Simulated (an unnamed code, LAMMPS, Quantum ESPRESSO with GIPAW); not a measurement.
# 29Si and 27Al NMR of a model of silicon aluminium oxynitride glass, part 3 of 3

LAMMPS, the unnamed code and Quantum ESPRESSO with GIPAW; PBE.

So far. Step 3 (Field gradients): ELF in the bc plane at fractional x = 0.486, with atoms of Si and Mg and O and N within 0.2 Å of it. It is the smooth field of the valence electrons, not physical close to the nuclei.

## (5) Shieldings

Level of this step: DFT, PBE, plane-wave PAW (pslibrary 1.0.0 recipes), scalar-relativistic, GIPAW shieldings (Quantum ESPRESSO with GIPAW).

A weak, long-wave magnetic field induces currents, and the field that they make at each nucleus is its shielding.

nmr.in

```
&inputgipaw
  job = 'nmr'
  prefix = 'x'
  tmp_dir = './tmp/'
  restart_mode = 'from_scratch'
  verbosity = 'low'
  q_gipaw = 0.01
  spline_ps = .true.
  conv_threshold = 1.0d-12
  use_nmr_macroscopic_shape = .false.
  pawproj(1) = .true.
  pawproj(2) = .true.
  pawproj(3) = .true.
  pawproj(4) = .true.
  pawproj(5) = .true.
  pawproj(6) = .true.
/
```

On the command line:

```
$ mpirun -np 4 gipaw.x -in nmr.in > nmr.out
```

The program printed:

```text
[banner, memory and clock lines left out]
[a note of our patched build left out]

     Parallelizing q-star over 1 images

     IMPORTANT: XC functional enforced from input :
     Exchange-correlation= PBE
                           (   1   4   3   4   0   0   0)
     Any further DFT definition will be discarded
     Please, verify this is what you really want

     Check: negative core charge=   -0.000004
[...]
projs nearly linearly dependent: l=0  n1,n2= 1, 2  s=  0.99170024
[...]
alpha_pv=    148.7681 eV

     spline_ps is .false., expect some extrapolation errors

     q-space interpolation up to    72.00 Rydberg

     GIPAW job: nmr
     NMR macroscopic correction: no
[...]
Computing the magnetic susceptibility     isolve=0    ethr=  0.1000E-11
     Starting from scratch
     k-point #    1 of     4      pool #  1
[...]
End of magnetic susceptibility calculation

     f-sum rule (1st term):
          -143.7392         -0.0145          0.0019
            -0.0141       -143.6511          0.0052
             0.0010          0.0049       -143.7353

     f-sum rule (2nd term):
            -2.9428          0.0127          0.0030
             0.0132         -2.9678         -0.0030
             0.0038         -0.0035         -2.9533

     f-sum rule (should be  -146.6975):
          -146.6820         -0.0017          0.0049
            -0.0009       -146.6189          0.0022
             0.0048          0.0014       -146.6886

[... susceptibilities left out ...]
     Contributions to the NMR chemical shifts: -------------------------------

     Macroscopic shape contribution in ppm:                    0.00
             0.0000          0.0000          0.0000
             0.0000          0.0000          0.0000
             0.0000          0.0000          0.0000

     Core contribution in ppm:

     Atom  1  Si  pos: (  0.200802  0.865101  0.047081)  core sigma:         837.79
     Atom  2  Si  pos: (  0.824060  0.564950  0.388542)  core sigma:         837.79
     Atom  3  Si  pos: (  0.207263  0.214925  0.714874)  core sigma:         837.79
     Atom  4  Si  pos: (  0.507995  0.840384  0.395751)  core sigma:         837.79
     Atom  5  Si  pos: (  0.102318  0.865865  0.442958)  core sigma:         837.79
     Atom  6  Si  pos: (  0.978615  0.561720  0.955731)  core sigma:         837.79
     Atom  7  Si  pos: (  0.557941  0.598743  0.087566)  core sigma:         837.79
     Atom  8  Si  pos: (  0.501345  0.162723  0.027141)  core sigma:         837.79
     Atom  9  Al  pos: (  0.788392  0.867991  0.751053)  core sigma:         766.76
     Atom 10  Al  pos: (  0.865963  0.273781  0.704234)  core sigma:         766.76
     Atom 11  Ca  pos: (  0.346803  0.593250  0.706951)  core sigma:        1265.05
     Atom 12  Mg  pos: (  0.528328  0.295662  0.391840)  core sigma:         412.82
     Atom 13  O   pos: (  0.371225  0.712751  0.041403)  core sigma:         271.07
     Atom 14  O   pos: (  0.630148  0.880119  0.574776)  core sigma:         271.07
     Atom 15  O   pos: (  0.942322  0.504108  0.209981)  core sigma:         271.07
     Atom 16  O   pos: (  0.079797  0.916132  0.224543)  core sigma:         271.07
     Atom 17  O   pos: (  0.770024  0.382558  0.507770)  core sigma:         271.07
[...]
Atom 21  O   pos: (  0.486189  0.386833  0.083790)  core sigma:         271.07
     Atom 22  N   pos: (  0.328164  0.113613  0.891063)  core sigma:         235.78
     Atom 23  N   pos: (  0.767645  0.646952  0.892196)  core sigma:         235.78
     Atom 24  N   pos: (  0.618575  0.641192  0.308102)  core sigma:         235.78
     Atom 25  N   pos: (  0.726811  0.140327  0.855936)  core sigma:         235.78
     Atom 26  N   pos: (  0.507057  0.070615  0.238198)  core sigma:         235.78
     Atom 27  N   pos: (  0.061060  0.397085  0.775637)  core sigma:         235.78
[...]
Atom  5  Si  pos: (  0.102318  0.865865  0.442958)  Total sigma:         391.92
[...]
Si      5    anisotropy:     89.83    eta:    0.2342
[...]
Atom  6  Si  pos: (  0.978615  0.561720  0.955731)  Total sigma:         394.49
[...]
Si      6    anisotropy:     63.13    eta:    0.8086
[...]
Atom  7  Si  pos: (  0.557941  0.598743  0.087566)  Total sigma:         392.36
[...]
Si      7    anisotropy:     53.11    eta:    0.7535
[...]
Atom  8  Si  pos: (  0.501345  0.162723  0.027141)  Total sigma:         395.30
[...]
Si      8    anisotropy:    105.74    eta:    0.4347
[...]
Atom  9  Al  pos: (  0.788392  0.867991  0.751053)  Total sigma:         499.44
[...]
Al      9    anisotropy:    -61.84    eta:    0.8951
[...]
Atom 10  Al  pos: (  0.865963  0.273781  0.704234)  Total sigma:         474.90
[...]
Al     10    anisotropy:     79.93    eta:    0.8425
[...]
Atom 11  Ca  pos: (  0.346803  0.593250  0.706951)  Total sigma:        1003.60
[...]
Ca     11    anisotropy:   -196.95    eta:    0.8377
[...]
Atom 12  Mg  pos: (  0.528328  0.295662  0.391840)  Total sigma:         540.75
[...]
Mg     12    anisotropy:    -70.72    eta:    0.7256
[...]
Atom 13  O   pos: (  0.371225  0.712751  0.041403)  Total sigma:         145.77
[...]
O      13    anisotropy:    -31.15    eta:    0.3790
[...]
Atom 14  O   pos: (  0.630148  0.880119  0.574776)  Total sigma:         138.77
[...]
O      14    anisotropy:     46.59    eta:    0.2980
[...]
Atom 15  O   pos: (  0.942322  0.504108  0.209981)  Total sigma:         167.97
[...]
O      15    anisotropy:    -37.40    eta:    0.8372
[...]
Atom 16  O   pos: (  0.079797  0.916132  0.224543)  Total sigma:         164.30
[...]
O      16    anisotropy:     58.39    eta:    0.7353
[...]
Atom 17  O   pos: (  0.770024  0.382558  0.507770)  Total sigma:         192.60
[...]
O      17    anisotropy:     66.10    eta:    0.0931
[...]
Atom 18  O   pos: (  0.357107  0.313938  0.585691)  Total sigma:         135.24
[...]
O      18    anisotropy:    -63.30    eta:    0.9970
[...]
Atom 19  O   pos: (  0.112344  0.747561  0.878005)  Total sigma:         137.19
[...]
O      19    anisotropy:    -25.29    eta:    0.9236
[...]
Atom 20  O   pos: (  0.937143  0.702255  0.523769)  Total sigma:         152.76
[...]
O      20    anisotropy:     46.27    eta:    0.6230
[...]
Atom 21  O   pos: (  0.486189  0.386833  0.083790)  Total sigma:         144.45
[...]
O      21    anisotropy:     58.63    eta:    0.4645
[...]
Atom 22  N   pos: (  0.328164  0.113613  0.891063)  Total sigma:         143.18
[...]
N      22    anisotropy:     17.53    eta:    0.5036
[...]
Atom 23  N   pos: (  0.767645  0.646952  0.892196)  Total sigma:         148.73
[...]
N      23    anisotropy:     15.33    eta:    0.9761
[...]
Atom 24  N   pos: (  0.618575  0.641192  0.308102)  Total sigma:         137.90
[...]
N      24    anisotropy:     15.97    eta:    0.5800
[...]
Atom 25  N   pos: (  0.726811  0.140327  0.855936)  Total sigma:         138.58
[...]
N      25    anisotropy:     34.65    eta:    0.6318
[...]
Atom 26  N   pos: (  0.507057  0.070615  0.238198)  Total sigma:         135.64
[...]
N      26    anisotropy:    -25.57    eta:    0.8373
[...]
Atom 27  N   pos: (  0.061060  0.397085  0.775637)  Total sigma:         130.59
[...]
N      27    anisotropy:     26.81    eta:    0.1104
[...]
Atom 28  N   pos: (  0.303237  0.773440  0.473571)  Total sigma:          82.35
[...]
N      28    anisotropy:     87.12    eta:    0.7603
[...]
Atom 29  N   pos: (  0.036966  0.083030  0.597475)  Total sigma:         125.61
[...]
N      29    anisotropy:     24.43    eta:    0.6277
[...]
```

This build of gipaw.x prints that it isn't audited and that its numbers are no references by themselves.

The f-sum rule, a check on cutoff and mesh, is missed by at most 0.079 electrons on its diagonal, or 0.003 an atom.

## (6) NMR parameters atom by atom

A spectrum shows classes of sites and no single atoms, so each atom is labelled by its neighbours.

The shieldings hold no macroscopic shape term. Neighbours count within bond cut-offs, each next neighbour once, also across a shared edge; Qn counts bridges to any network cation, and angles are those at anions between two network cations; modifiers count anions within a fixed reach (Li 2.6, Na and Ca 3.0, Sr 3.2, Ba 3.4, K 3.45 Å to O), and bonds to H stay out of an anion's mean; (×n) marks like atoms. Qn is a tetrahedron with n bridging anions; a number in brackets is a coordination number. C_Q is for 27Al, 17O, 14N, 25Mg and 43Ca.

| atom | surroundings | further | mean bond (Å) | bridge angle (°) | σ_iso (ppm) | span (ppm) | C_Q (MHz) | η_Q |
| --- | --- | --- | --- | --- | --- | --- | --- | --- |
| Si1 | SiNO3 | next 5 Si (an anion bridges three) | 1.674 | 143 | 415.1 | 108.7 | - | - |
| Si2 | SiNO3 | next 1 Al, 4 Si (an anion bridges three) | 1.669 | 134 | 400.4 | 28.6 | - | - |
| Si3 | SiN3O | next 2 Al, 4 Si (an anion bridges three) (a shared edge) | 1.743 | - | 386.5 | 67.2 | - | - |
| Si4 | SiN3O | next 1 Al, 4 Si (an anion bridges three) | 1.704 | 150 | 401.1 | 84.6 | - | - |
| Si5 | SiN2O2 | next 2 Al, 4 Si (an anion bridges three) | 1.696 | 132 | 391.9 | 96.8 | - | - |
| Si6 | SiN2O2 | next 2 Al, 4 Si (an anion bridges three) | 1.696 | 134 | 394.5 | 80.1 | - | - |
| Si7 | SiN2O2 | next 1 Al, 5 Si (an anion bridges three) | 1.685 | 159 | 392.4 | 66.4 | - | - |
| Si8 | SiN3O | next 2 Al, 4 Si (an anion bridges three) | 1.729 | 154 | 395.3 | 121.1 | - | - |
| Al9 | Al[4] | N3O; next 1 Al, 6 Si (an anion bridges three) (a shared edge) | 1.953 | 165 | 499.4 | 80.3 | 13.80 | 0.29 |
| Al10 | Al[4] | N3O; next 1 Al, 5 Si (an anion bridges three) (a shared edge) | 1.867 | 134 | 474.9 | 102.4 | 10.91 | 0.87 |
| Ca11 | Ca[5] | N2O3 | 2.388 | - | 1004 | 252 | -5.45 | 0.21 |
| Mg12 | Mg[4] | NO3 | 2.101 | - | 540.7 | 87.8 | 16.90 | 0.76 |
| O13 | bridging Si-O-Si | near 1 Ca | 1.670 | 163 | 145.8 | 35.1 | -6.34 | 0.35 |
| O14 | bridging Al-O-Si | - | 1.689 | 165 | 138.8 | 51.2 | -4.44 | 0.66 |
| O15 | bridging Si-O-Si | - | 1.652 | 134 | 168.0 | 47.8 | -5.60 | 0.16 |
| O16 | bridging Si-O-Si | - | 1.647 | 132 | 164.3 | 72.7 | -5.79 | 0.38 |
| O17 | bridging Al-O-Si | near 1 Mg | 1.730 | 134 | 192.6 | 68.2 | -3.80 | 0.84 |
| O18 | non-bridging Si-O | near 1 Ca, 1 Mg | 1.634 | - | 135.2 | 84.3 | -3.91 | 0.54 |
| O19 | bridging Si-O-Si | near 1 Ca | 1.678 | 135 | 137.2 | 33.1 | -5.24 | 0.33 |
| O20 | bridging Si-O-Si | - | 1.680 | 134 | 152.8 | 55.9 | -5.28 | 0.63 |
| O21 | bridging Si-O-Si | near 1 Mg | 1.681 | 154 | 144.5 | 67.7 | -5.28 | 0.32 |
| N22 | N on 3 (SiSiSi) | - | 1.758 | - | 143.2 | 20.5 | -2.72 | 0.31 |
| N23 | N on 3 (AlSiSi) | - | 1.802 | - | 148.7 | 20.3 | -1.94 | 0.15 |
| N24 | N on 3 (SiSiSi) | - | 1.748 | - | 137.9 | 19.1 | -1.78 | 0.40 |
| N25 | N on 3 (AlAlSi) | - | 1.784 | - | 138.6 | 41.9 | -1.85 | 0.36 |
| N26 | bridging Si-N-Si | near 1 Mg | 1.699 | 154 | 135.6 | 32.7 | 1.83 | 0.71 |
| N27 | N on 3 (AlSiSi) | near 1 Ca | 1.792 | - | 130.6 | 27.8 | 1.81 | 0.98 |
| N28 | bridging Si-N-Si | near 1 Ca | 1.670 | 130 | 82.3 | 109.2 | 1.55 | 0.54 |
| N29 | N on 4 (AlAlSiSi) | - | 1.947 | - | 125.6 | 29.5 | -1.65 | 0.69 |

Gathered by surroundings (P_Q = |C_Q| (1 + η²/3)^½):

| nucleus | surroundings | atoms | scale | mean (ppm) | range (ppm) | mean P_Q (MHz) |
| --- | --- | --- | --- | --- | --- | --- |
| 29Si | SiN2O2 | 3 | σ_iso | 392.9 | 391.9 to 394.5 | - |
| 29Si | SiN3O | 3 | σ_iso | 394.3 | 386.5 to 401.1 | - |
| 29Si | SiNO3 | 2 | σ_iso | 407.7 | 400.4 to 415.1 | - |
| 27Al | Al[4] | 2 | σ_iso | 487.2 | 474.9 to 499.4 | 13.10 |
| 17O | non-bridging Si-O | 1 | σ_iso | 135.2 | - | 4.09 |
| 17O | bridging Si-O-Si | 6 | σ_iso | 152.1 | 137.2 to 168.0 | 5.73 |
| 17O | bridging Al-O-Si | 2 | σ_iso | 165.7 | 138.8 to 192.6 | 4.49 |
| 15N | bridging Si-N-Si | 2 | σ_iso | 109.0 | 82.3 to 135.6 | - |
| 15N | N on 4 (AlAlSiSi) | 1 | σ_iso | 125.6 | - | - |
| 15N | N on 3 (AlAlSi) | 1 | σ_iso | 138.6 | - | - |
| 15N | N on 3 (AlSiSi) | 2 | σ_iso | 139.7 | 130.6 to 148.7 | - |
| 15N | N on 3 (SiSiSi) | 2 | σ_iso | 140.5 | 137.9 to 143.2 | - |
| 25Mg | Mg[4] | 1 | σ_iso | 540.7 | - | 18.45 |
| 43Ca | Ca[5] | 1 | σ_iso | 1004 | - | 5.49 |

## (7) Summary of results

```
non-bridging anions per network cation : 0.10
29Si, SiN2O2                           : 3 atoms, mean σ_iso 392.9 ppm
29Si, SiN3O                            : 3 atoms, mean σ_iso 394.3 ppm
29Si, SiNO3                            : 2 atoms, mean σ_iso 407.7 ppm
27Al, Al with 4 neighbours             : 2 atoms, mean σ_iso 487.2 ppm, mean P_Q 13.10 MHz
17O, non-bridging Si-O                 : 1 atom, mean σ_iso 135.2 ppm, mean P_Q 4.09 MHz
17O, bridging Si-O-Si                  : 6 atoms, mean σ_iso 152.1 ppm, mean P_Q 5.73 MHz
17O, bridging Al-O-Si                  : 2 atoms, mean σ_iso 165.7 ppm, mean P_Q 4.49 MHz
15N, bridging Si-N-Si                  : 2 atoms, mean σ_iso 109.0 ppm
15N, N on 4 (AlAlSiSi)                 : 1 atom, mean σ_iso 125.6 ppm
15N, N on 3 (AlAlSi)                   : 1 atom, mean σ_iso 138.6 ppm
15N, N on 3 (AlSiSi)                   : 2 atoms, mean σ_iso 139.7 ppm
15N, N on 3 (SiSiSi)                   : 2 atoms, mean σ_iso 140.5 ppm
25Mg, Mg with 4 neighbours             : 1 atom, mean σ_iso 540.7 ppm, mean P_Q 18.45 MHz
43Ca, Ca with 5 neighbours             : 1 atom, mean σ_iso 1004 ppm, mean P_Q 5.49 MHz
```

The 29 atoms fall into 14 classes of surroundings; 29Si covers σ_iso 386.5 to 415.1 ppm over SiN2O2, SiN3O and SiNO3. Non-bridging oxygens have smaller couplings than bridging ones (mean P_Q 4.1 against 5.4 MHz), as their bonds to the modifiers are more ionic. Al-O-Si bridges have a mean P_Q of 4.5 MHz and Si-O-Si bridges 5.7 MHz, the drop that parts them in ¹⁷O MQMAS. Over the 6 sites of class bridging Si-O-Si, σ_iso falls with the mean bond length, by 6.8 ppm for each 0.01 Å (correlation -0.84; few points, so a rough guide). The cell grew by 2.6 % in volume. The shares of structural units belong to this one small cell, cooled at 20 K/ps, and are not those of a real glass; strain and the lack of motion tend to raise C_Q of tetrahedral and modifier sites. In tests on four oxide crystals this set-up gave field gradients 4 to 9 % above those of a second PAW code at oxygen, and 6 % below at Al in corundum. Semilocal functionals place the empty d states of Ca too low, which deshields neighbouring O and F too much. The k mesh (2×2×2, shifted) is coarse and was not converged for this cell.

[Banner, clock, file and message-heading lines were taken out of the pw.x and gipaw.x logs.]

[Logs are printed without paths, hosts, clocks, repeated set-up lines and the standing remarks that a program may print on its own settings, such as how far it seeks lower states.]

[Hosts, paths, dates, database ids (printed as entryN), source tags and the programs' standing remarks are cut or masked in the printed files.]

[Where a shifted k mesh is named, it is that of the shielding runs; field gradients and relaxations by the unnamed code can have run on the unshifted mesh.]

[This study's Quantum ESPRESSO runs used a patched development version (8.0dev).]
